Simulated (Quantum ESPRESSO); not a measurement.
# Dipole at the next field: 1T-MgF2, 2 layers, AA' stacking

How the rows were computed: Quantum ESPRESSO 7.5, vdW-DF-cx, GBRV ultrasoft, PBE files; sawtooth field along the normal with dipole correction, ions clamped, threshold 1e-9 Ry; cell area 8.320 Å².

```tsv
field (V/Å)	dipole (e Å a cell)
0	−0.00396
0.1	0.01466
0.2	0.03327
```

To predict: What is the dipole at 0.3 V/Å, and what electrostatic thickness 4πα/A follows from the rows?

By hand: The slope is (0.03327 − (−0.00396))/0.2 = 0.1861 e Å²/V, so 4πα/A = 180.95 × 0.1861/8.320 = 4.05 Å. Linear response gives p = −0.00396 + 0.1861 × (0.3) = 0.05188 e Å; a parabola through the three rows gives 0.05187.

What the calculation gave: p = 0.05188 e Å. The line misses by 0.0 % of the induced dipole and the parabola by 0.0 %. The response is linear over this range.

Caveats: Electrons alone respond; local and semilocal functionals tend to overscreen.

Measured cost of this study's runs, whether or not they are used above (Quantum ESPRESSO's pw.x, SCF, vdW-DF-cx, MgF2, 6 atoms, k-mesh 12×12×1, cutoff 40 Ry): 4 runs, 53 to 62 s each, on 4 MPI ranks of Arm Neoverse V2, shared host.

[Logs are printed without paths, hosts, clocks, repeated set-up lines and the standing remarks that a program may print on its own settings, such as how far it seeks lower states.]
